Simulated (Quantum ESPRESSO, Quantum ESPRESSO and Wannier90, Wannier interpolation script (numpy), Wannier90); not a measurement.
# Spin Hall response of 2H TaSe2 monolayer

Wanted: a Wannier model of 2H TaSe2 monolayer with spin–orbit coupling and its spin Hall conductivity.

Program: Quantum ESPRESSO and Wannier90. Level of theory: PBE, plane waves, spinors with spin–orbit coupling; Wannier interpolation. Results are calculated unless marked as measured.

### 1. The starting structure

The cell holds 3 atoms: 1 Ta and 2 Se. Its edges and angles: a = 3.695 Å, b = 3.695 Å, c = 16.760 Å, α = 90.0°, β = 90.0°, γ = 120.0°. own sheet built from covalent radii, 13 A of vacuum; start for a relaxation. Vacuum lies along c.

 

### 2. Coarse relaxation

The built sheet is only a guess, so atoms and in-plane cell are relaxed first, cheaply: no spin–orbit coupling and a coarse mesh. The height of the cell is held.

Input file relax.in:

```
&control
  calculation = 'vc-relax', prefix = 'w', outdir = './tmp', pseudo_dir = './pseudo', forc_conv_thr = 2e-03, etot_conv_thr = 1e-5, nstep = 45
/
&system
  ibrav = 0, nat = 3, ntyp = 2
  ecutwfc = 77
  occupations = 'smearing', smearing = 'fd', degauss = 0.003675
/
&electrons
  conv_thr = 1e-09, mixing_beta = 0.4, electron_maxstep = 100
/
&ions
/
&cell
  cell_dofree = '2Dxy', press_conv_thr = 2.0
/
CELL_PARAMETERS angstrom
 3.6946000000 0.0000000000 0.0000000000
 -1.8473000000 3.1996170000 0.0000000000
 0.0000000000 0.0000000000 16.7600000000
ATOMIC_SPECIES
 Ta 1.0 Ta.upf
 Se 1.0 Se.upf
ATOMIC_POSITIONS crystal
 Ta 0.0000000000 0.0000000000 0.5000000000
 Se 0.3333333300 0.6666666700 0.6120534100
 Se 0.3333333300 0.6666666700 0.3879465900
K_POINTS automatic
 5 5 1 0 0 0
```

Launch:

```sh
OMP_NUM_THREADS=1 mpirun -n 4 pw.x -nk 4 -in relax.in > relax.out
```

The log of the run:

```text
[excerpt: banner, timings and solver notes left out]
Program PWSCF v.7.5 starts
     bravais-lattice index     =            0
     lattice parameter (alat)  =       6.9818  a.u.
     unit-cell volume          =    1337.0143 (a.u.)^3
     number of atoms/cell      =            3
     number of atomic types    =            2
     number of electrons       =        45.00
     number of Kohn-Sham states=           28
[...]
Called by electrons:
     Called by c_bands:
     Called by *egterg:
     Called by h_psi:
                                        0.00s GPU  (     939 calls)
     General routines
     Parallel routines
=------------------------------------------------------------------------------=
   JOB DONE.
=------------------------------------------------------------------------------=
=------------------------------------------------------------------------------=
   JOB DONE.
=------------------------------------------------------------------------------=
[key lines of the parts left out:]
!    total energy              =    -615.33150784 Ry
the Fermi energy is     1.0552 ev
convergence has been achieved in  13 iterations
```

The job ended after 1.8 min (4 MPI ranks of Intel Xeon 6975P-C (Granite Rapids), shared host).

Over 11 geometries the lattice constant goes from 3.695 to 3.479 Å and the thickness between the outer atoms from 3.76 to 3.34 Å; the total force ends at 5.0e-4 eV/Å.

### 3. Relaxation

A finer mesh and a tighter force limit finish the relaxation; a new start also renews the basis for the changed cell.

Input file relax.in:

```
&control
  calculation = 'vc-relax', prefix = 'w', outdir = './tmp', pseudo_dir = './pseudo', forc_conv_thr = 4e-04, etot_conv_thr = 1e-5, nstep = 45
/
&system
  ibrav = 0, nat = 3, ntyp = 2
  ecutwfc = 77
  occupations = 'smearing', smearing = 'fd', degauss = 0.003675
/
&electrons
  conv_thr = 1e-09, mixing_beta = 0.4, electron_maxstep = 100
/
&ions
/
&cell
  cell_dofree = '2Dxy', press_conv_thr = 0.5
/
CELL_PARAMETERS angstrom
 3.4789244163 0.0000000000 0.0000000000
 -1.7394622082 3.0128369224 0.0000000000
 0.0000000000 0.0000000000 16.7600000000
ATOMIC_SPECIES
 Ta 1.0 Ta.upf
 Se 1.0 Se.upf
ATOMIC_POSITIONS crystal
 Ta 0.0000000000 0.0000000000 0.5000000000
 Se 0.3333333333 0.6666666667 0.5996228567
 Se 0.3333333333 0.6666666667 0.4003771433
K_POINTS automatic
 7 7 1 0 0 0
```

The log of the run:

```text
[excerpt: banner, timings and solver notes left out]
[banner, memory and clock lines left out]
     bravais-lattice index     =            0
     lattice parameter (alat)  =       6.5742  a.u.
     unit-cell volume          =    1185.4718 (a.u.)^3
     number of atoms/cell      =            3
     number of atomic types    =            2
     number of electrons       =        45.00
     number of Kohn-Sham states=           28
[...]
total   stress  (Ry/bohr**3)                   (kbar)     P=       -1.26
  -0.00000393  -0.00000000   0.00000000           -0.58       -0.00        0.00
  -0.00000000  -0.00000393   0.00000000           -0.00       -0.58        0.00
  -0.00000000  -0.00000000  -0.00001784           -0.00       -0.00       -2.62
     XML data file, charge density, pseudopotentials, collected wavefunctions
                                        0.00s GPU  (     518 calls)
                                        0.00s GPU  (     518 calls)
[key lines of the parts left out:]
!    total energy              =    -615.33082126 Ry
the Fermi energy is     1.0183 ev
convergence has been achieved in  12 iterations
```

Run time: 59 s. Hardware: 4 MPI ranks; 3.9 min of CPU time.

Over 6 geometries the lattice constant goes from 3.479 to 3.463 Å and the thickness between the outer atoms from 3.34 to 3.36 Å; the total force ends at 0.0069 eV/Å.

### 4. The state with spin–orbit coupling

A spin Hall current needs spin–orbit coupling here, so the states are spinors from the start. The run fixes the density and the energy scale for the windows of the Wannier step.

Input file scf.in:

```
&control
  calculation = 'scf', prefix = 'w', outdir = './tmp', pseudo_dir = './pseudo'
/
&system
  ibrav = 0, nat = 3, ntyp = 2
  ecutwfc = 73
  occupations = 'smearing', smearing = 'fd', degauss = 0.003675
  nbnd = 59
  noncolin = .true., lspinorb = .true.
/
&electrons
  conv_thr = 1e-09, mixing_beta = 0.2, mixing_mode = 'plain', electron_maxstep = 100
/
CELL_PARAMETERS angstrom
 3.46288978 0.00000000 0.00000000
 -1.73144489 2.99895052 0.00000000
 0.00000000 0.00000000 16.76000000
ATOMIC_SPECIES
 Ta 1.0 Ta.upf
 Se 1.0 Se.upf
ATOMIC_POSITIONS crystal
 Ta 0.00000000 0.00000000 0.50000000
 Se 0.33333333 0.66666667 0.60023374
 Se 0.33333333 0.66666667 0.39976626
K_POINTS automatic
 9 9 1 0 0 0
```

Launch:

```sh
OMP_NUM_THREADS=1 mpirun -n 4 pw.x -nk 4 -in scf.in > scf.out
```

The log of the run:

```text
[excerpt: banner, timings and solver notes left out]
[banner, memory and clock lines left out]
     bravais-lattice index     =            0
     lattice parameter (alat)  =       6.5439  a.u.
     unit-cell volume          =    1174.5691 (a.u.)^3
     number of atoms/cell      =            3
     number of atomic types    =            2
     number of electrons       =        45.00
     number of Kohn-Sham states=           59
     kinetic-energy cutoff     =      73.0000  Ry
     charge density cutoff     =     292.0000  Ry
     scf convergence threshold =      1.0E-09
     mixing beta               =       0.2000
     number of iterations used =            8  plain     mixing
     Exchange-correlation= PBE
                           (   1   4   3   4   0   0   0)
     Non magnetic calculation with spin-orbit
     celldm(1)=   6.543913  celldm(2)=   0.000000  celldm(3)=   0.000000
     celldm(4)=   0.000000  celldm(5)=   0.000000  celldm(6)=   0.000000
     crystal axes: (cart. coord. in units of alat)
               a(1) = (   1.000000   0.000000   0.000000 )
               a(2) = (  -0.500000   0.866025   0.000000 )
               a(3) = (   0.000000   0.000000   4.839888 )
     reciprocal axes: (cart. coord. in units 2 pi/alat)
               b(1) = (  1.000000  0.577350 -0.000000 )
               b(2) = (  0.000000  1.154701  0.000000 )
               b(3) = (  0.000000 -0.000000  0.206616 )
     PseudoPot. # 1 for Ta read from file:
     ./pseudo/Ta.upf
     Pseudo is Norm-conserving + core correction, Zval = 13.0
     Generated using ONCVPSP code by D. R. Hamann
     PseudoPot. # 2 for Se read from file:
     ./pseudo/Se.upf
     Pseudo is Norm-conserving + core correction, Zval = 16.0
     Generated using ONCVPSP code by D. R. Hamann
     atomic species   valence    mass     pseudopotential
     Ta               13.00     1.00000     Ta( 1.00)
     Se               16.00     1.00000     Se( 1.00)
     12 Sym. Ops. (no inversion) found
   Cartesian axes
     site n.     atom                  positions (alat units)
         1        Ta     tau(   1) = (   0.0000000   0.0000000   2.4199442  )
         2        Se     tau(   2) = (  -0.0000000   0.5773503   2.9050643  )
         3        Se     tau(   3) = (  -0.0000000   0.5773503   1.9348241  )
     number of k points=    12  Fermi-Dirac smearing, width (Ry)=  0.0037
                       cart. coord. in units 2pi/alat
        k(    1) = (   0.0000000   0.0000000   0.0000000), wk =   0.0123457
[... cut ...]
   -46.6896 -46.6893 -45.8319 -45.8315 -45.8313 -45.8313 -45.8089 -45.8079
   -45.8076 -45.8075 -45.7934 -45.7932 -45.7920 -45.7918 -39.8312 -39.8273
   -31.2199 -31.2068 -31.0944 -31.0935 -11.4224 -11.3559 -11.1229 -11.1187
    -4.3952  -4.3393  -3.3422  -3.2949  -2.5436  -2.4886  -1.6299  -1.5630
    -0.9011  -0.7238  -0.4525  -0.4513   0.9158   1.1954   3.9106   4.1280
     4.3447   4.7505   5.2773   5.3949   5.4906   5.5647   5.9826   6.0509
     8.4618   8.5244   9.0598
          k = 0.2222 0.3849 0.0000 ( 12401 PWs)   bands (ev):
   -66.9331 -66.9331 -46.7200 -46.7196 -46.7196 -46.7195 -46.6902 -46.6900
   -46.6896 -46.6892 -45.8322 -45.8318 -45.8318 -45.8317 -45.8087 -45.8076
   -45.8076 -45.8074 -45.7936 -45.7933 -45.7922 -45.7919 -39.8270 -39.8222
   -31.1920 -31.1753 -31.1028 -31.1011 -11.6831 -11.6070 -11.2236 -11.2172
    -3.6879  -3.6646  -2.9255  -2.8121  -2.7339  -2.6888  -1.8236  -1.7095
    -1.3950  -1.1832  -0.2870  -0.2023   0.9135   1.1771   3.5658   3.7407
     4.3111   4.3398   4.5623   4.6165   5.9470   5.9513   7.5879   7.6696
     8.0567   8.1246   8.4198
          k = 0.2222 0.5132 0.0000 ( 12407 PWs)   bands (ev):
   -66.9318 -66.9318 -46.7198 -46.7194 -46.7193 -46.7193 -46.6902 -46.6900
   -46.6896 -46.6892 -45.8320 -45.8314 -45.8314 -45.8314 -45.8091 -45.8077
   -45.8076 -45.8074 -45.7935 -45.7932 -45.7921 -45.7918 -39.8338 -39.8274
   -31.2167 -31.1905 -31.1139 -31.1077 -11.3848 -11.2739 -11.0884 -11.0818
    -3.9516  -3.8558  -3.4164  -3.3277  -2.5001  -2.4346  -1.9857  -1.8352
    -1.7526  -1.6015  -0.5557  -0.5526   1.1998   1.5013   3.5841   3.6896
     4.4971   4.8142   4.9176   4.9391   5.9212   6.0677   6.8289   6.9229
     8.2981   8.6025   9.2648
          k = 0.3333 0.5774 0.0000 ( 12429 PWs)   bands (ev):
   -66.9314 -66.9314 -46.7198 -46.7194 -46.7193 -46.7192 -46.6904 -46.6901
   -46.6897 -46.6891 -45.8319 -45.8314 -45.8314 -45.8313 -45.8092 -45.8079
   -45.8076 -45.8074 -45.7937 -45.7933 -45.7922 -45.7918 -39.8364 -39.8288
   -31.2212 -31.1851 -31.1277 -31.1152 -11.2858 -11.1516 -11.0370 -11.0308
    -3.6042  -3.5850  -3.5077  -3.4333  -2.8320  -2.6834  -2.3259  -2.2225
    -1.8244  -1.5854  -0.7363  -0.6807   1.5229   1.9034   3.1488   3.1643
     4.6812   4.7059   5.0428   5.3771   6.1361   6.3515   7.1575   7.2120
     7.4170   7.7511   9.6889
     the Fermi energy is     1.0724 ev
!    total energy              =    -615.50017560 Ry
     estimated scf accuracy    <          6.1E-10 Ry
     smearing contrib. (-TS)   =      -0.00149494 Ry
     internal energy E=F+TS    =    -615.49868066 Ry
     The total energy is F=E-TS. E is the sum of the following terms:
     one-electron contribution =   -2007.62421890 Ry
     hartree contribution      =     999.14997174 Ry
     xc contribution           =    -126.49772166 Ry
     ewald contribution        =     519.47328816 Ry
     convergence has been achieved in  12 iterations
     XML data file, charge density, pseudopotentials, collected wavefunctions
                                        0.00s GPU  (     190 calls)
                                        0.00s GPU  (     190 calls)
```

Run time: 65 s. Hardware: 4 MPI ranks.

Read from the output:

```yaml
fermi_energy: 1.072 eV
```

The run, held to time reversal, converged; its Fermi energy lies at 1.07 eV on this program's zero.

### 5. States along a path

A path that lies mostly off the mesh serves as the test of the interpolation.

Input file bands.in:

```
&control
  calculation = 'bands', prefix = 'w', outdir = './tmp', pseudo_dir = './pseudo', verbosity = 'low'
/
&system
  ibrav = 0, nat = 3, ntyp = 2
  ecutwfc = 73
  occupations = 'smearing', smearing = 'fd', degauss = 0.003675
  nbnd = 59
  noncolin = .true., lspinorb = .true.
/
&electrons
  conv_thr = 1e-09, mixing_beta = 0.2, mixing_mode = 'plain', electron_maxstep = 100, diago_full_acc = .true.
/
CELL_PARAMETERS angstrom
 3.46288978 0.00000000 0.00000000
 -1.73144489 2.99895052 0.00000000
 0.00000000 0.00000000 16.76000000
ATOMIC_SPECIES
 Ta 1.0 Ta.upf
 Se 1.0 Se.upf
ATOMIC_POSITIONS crystal
 Ta 0.00000000 0.00000000 0.50000000
 Se 0.33333333 0.66666667 0.60023374
 Se 0.33333333 0.66666667 0.39976626
K_POINTS crystal_b
4
 0.00000000 0.00000000 0.00000000 10
 0.50000000 -0.00000000 0.00000000 10
 0.33333333 0.33333333 0.00000000 10
 0.00000000 0.00000000 0.00000000 10
```

Launch:

```sh
OMP_NUM_THREADS=1 mpirun -n 4 pw.x -nk 4 -in bands.in > bands.out
```

The log of the run:

```text
[excerpt: banner, timings and solver notes left out]
[banner, memory and clock lines left out]
     bravais-lattice index     =            0
     lattice parameter (alat)  =       6.5439  a.u.
     unit-cell volume          =    1174.5691 (a.u.)^3
     number of atoms/cell      =            3
     number of atomic types    =            2
     number of electrons       =        45.00
     number of Kohn-Sham states=           59
     kinetic-energy cutoff     =      73.0000  Ry
     charge density cutoff     =     292.0000  Ry
     Exchange-correlation= PBE
[...]
-46.6900 -46.6900 -45.8335 -45.8335 -45.8334 -45.8334 -45.8083 -45.8083
   -45.8076 -45.8076 -45.7940 -45.7940 -45.7929 -45.7929 -39.7929 -39.7929
   -31.1051 -31.1051 -31.0238 -31.0238 -12.9795 -12.9795 -11.8021 -11.8021
    -4.3865  -4.3865  -0.9366  -0.9366  -0.9284  -0.9284  -0.5047  -0.5047
    -0.0132  -0.0132   0.3122   0.3122   1.7371   1.7371   4.0626   4.0626
     4.2104   4.2104   4.3082   4.3082   4.4766   4.4766   5.0959   5.0959
     6.1962   6.1962   6.2471
     XML data file, pseudopotentials, collected wavefunctions
                                        0.00s GPU  (     528 calls)
                                        0.00s GPU  (     528 calls)
```

It took 2 min on 4 MPI ranks; 7.9 min of CPU time.

### 6. Non-self-consistent run

This interface needs every point of a uniform mesh, without symmetry, and many empty states for the outer window.

Input file nscf.in:

```
&control
  calculation = 'nscf', prefix = 'w', outdir = './tmp', pseudo_dir = './pseudo', verbosity = 'low'
/
&system
  ibrav = 0, nat = 3, ntyp = 2
  ecutwfc = 73
  occupations = 'smearing', smearing = 'fd', degauss = 0.003675
  nbnd = 122
  noncolin = .true., lspinorb = .true.
  nosym = .true., noinv = .true.
/
&electrons
  conv_thr = 1e-09, mixing_beta = 0.2, mixing_mode = 'plain', electron_maxstep = 100, diago_full_acc = .true.
/
CELL_PARAMETERS angstrom
 3.46288978 0.00000000 0.00000000
 -1.73144489 2.99895052 0.00000000
 0.00000000 0.00000000 16.76000000
ATOMIC_SPECIES
 Ta 1.0 Ta.upf
 Se 1.0 Se.upf
ATOMIC_POSITIONS crystal
 Ta 0.00000000 0.00000000 0.50000000
 Se 0.33333333 0.66666667 0.60023374
 Se 0.33333333 0.66666667 0.39976626
K_POINTS crystal
25
 0.0000000000 0.0000000000 0.0000000000 0.04000000
 0.0000000000 0.2000000000 0.0000000000 0.04000000
 0.0000000000 0.4000000000 0.0000000000 0.04000000
 ... (the rest of the uniform mesh)
```

Launch:

```sh
OMP_NUM_THREADS=1 mpirun -n 4 pw.x -nk 4 -in nscf.in > nscf.out
```

The log of the run:

```text
[excerpt: banner, timings and solver notes left out]
[banner, memory and clock lines left out]
     bravais-lattice index     =            0
     lattice parameter (alat)  =       6.5439  a.u.
     unit-cell volume          =    1174.5691 (a.u.)^3
     number of atoms/cell      =            3
     number of atomic types    =            2
     number of electrons       =        45.00
     number of Kohn-Sham states=          122
     kinetic-energy cutoff     =      73.0000  Ry
     charge density cutoff     =     292.0000  Ry
[...]
15.7956  15.8193  16.1106  16.1211  16.2794  16.2874  16.5482  16.5588
    17.4371  17.4546  18.1324  18.1721  18.2860  18.3652  18.5701  18.5702
    19.0206  19.0419  19.7529  19.8227  20.2524  20.2760  20.4147  20.5323
    20.9137  20.9202  21.2288  21.2934  21.3370  21.3538  22.1510  22.1610
    22.4363  22.5916
     the Fermi energy is     1.1440 ev
     (compare with:     1.0724 eV, computed in scf)
     XML data file, pseudopotentials, collected wavefunctions
                                        0.00s GPU  (     532 calls)
                                        0.00s GPU  (     532 calls)
```

It took 4.9 min on 4 MPI ranks.

### 7. Overlaps, projections and spin matrices

Overlaps between neighbouring points give spreads and the position operator; the spin matrices serve the spin current.

Input file pw2wan.in:

```
&inputpp
  outdir = './tmp', prefix = 'w', seedname = 'w'
  write_mmn = .true., write_amn = .true., write_spn = .true., spn_formatted = .true.
/
```

Launch:

```sh
OMP_NUM_THREADS=1 mpirun -n 4 pw2wannier90.x -in pw2wan.in > pw2wannier90.out
```

The log of the run:

```text
[excerpt: banner, timings and solver notes left out]
[banner, memory and clock lines left out]
     Reading nscf_save data
     ./tmp/w.save/
     IMPORTANT: XC functional enforced from input :
     Exchange-correlation= PBE
                           (   1   4   3   4   0   0   0)
     Any further DFT definition will be discarded
     Please, verify this is what you really want
     Reading collected, re-writing distributed wavefunctions
      Spin CASE ( non-collinear )
  Wannier mode is: standalone
  -----------------
  *** Reading nnkp
  -----------------
[...]
0.000000    0.000000    2.419944  2  1  1    1.000000
[... cut ...]
  *** Compute  A projections
  Number of local k points =       25
  AMN calculated
  ---------------
  *** Compute  M
  ---------------
  Number of local k points =       25
  MMN calculated
  ------------------
  *** Compute  Spin
  ------------------
  Number of local k points =       25
  SPIN calculated
  *** Orbital terms are not computed
  *** SHC terms are not computed
  ----------------
  *** Write bands
  ----------------
  *** Plot info is not printed
  *** Parity info is not printed
  ------------
  *** Stop pp
  ------------
     Internal routines:
     Internal routines:
```

Elapsed: 30 s, on 4 MPI ranks.

[end of part 1 of 3]

[Logs and program files are shortened in this print: banners, set-up blocks, solver, clock and traceback lines can be left out without a mark of their own.]

[Logs are printed without paths, hosts, clocks, repeated set-up lines and the standing remarks that a program may print on its own settings, such as how far it seeks lower states.]

[Hosts, paths, dates, database ids (printed as entryN), source tags and the programs' standing remarks are cut or masked in the printed files.]

[Where a cell is said to come from a database of computed structures, the database is the Materials Project.]

[Lattice constants of own cells that a recipe calls measured were typed without a cited source.]
